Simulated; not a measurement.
System: SrHfO3 (model cell, started as cubic perovskite with Hf in the octahedra), space group I4/mcm.

It takes space group I4/mcm (No. 140, tetragonal). The conventional cell has a = 5.715 Å, b = 5.715 Å, c = 8.272 Å, α = 90.00°, β = 90.00°, γ = 90.00°. Nearest to Sr lie 12 O at 2.59 to 3.23 Å. Nearest to Hf lie 6 O at 2.07 Å. Nearest to O lie 2 Hf at 2.07 Å and 4 Sr at 2.59 to 3.23 Å. Nearest to O lie 2 Hf at 2.07 Å and 4 Sr at 2.86 Å. Farther neighbours and most contacts between anions are not listed.

```
Sr Hf O
1.0
    -2.85747    2.85747    4.13616
     2.85747   -2.85747    4.13616
     2.85747    2.85747   -4.13616
Sr Hf O
2 2 6
Direct
  0.75000 0.25000 0.50000
  0.25000 0.75000 0.50000
  0.00000 0.00000 0.00000
  0.50000 0.50000 0.00000
  0.69254 0.19254 0.88507
  0.30746 0.80746 0.11493
  0.75000 0.75000 0.00000
  0.25000 0.25000 0.00000
  0.19254 0.30746 0.50000
  0.80746 0.69254 0.50000
```

Level of theory: DFT PBEsol, scalar-relativistic, plane waves, PAW; PAW set soft_1. Run with cutoff 420 eV, 6×6×6 k-mesh, fixed occupations, PAW set soft 1. Spin-orbit coupling is left out, which can matter for the heavy elements here. The PAW files were made for PBE and serve the other functionals too. The starting cell was built on a prototype and not taken from a measurement, so the phase need not exist.

Question: Give the high-frequency dielectric tensor at this level of theory.

With one main axis (tetragonal system), two principal values must be equal and the third, along that axis, is free. The principal values of the high-frequency dielectric tensor are 4.44, 4.44 and 4.58.

High-frequency dielectric tensor:

```
4.44 0.00 0.00
0.00 4.44 0.00
0.00 0.00 4.58
```

The run (DFPT phonons, PBEsol, SrHfO3, 10 atoms, k-mesh 6×6×6, cutoff 420 eV) took 9.8 min on 4 threads of Arm Neoverse V1, shared host.

[Logs are printed without paths, hosts, clocks, repeated set-up lines and the standing remarks that a program may print on its own settings, such as how far it seeks lower states.]

[Hosts, paths, dates, database ids (printed as entryN), source tags and the programs' standing remarks are cut or masked in the printed files.]
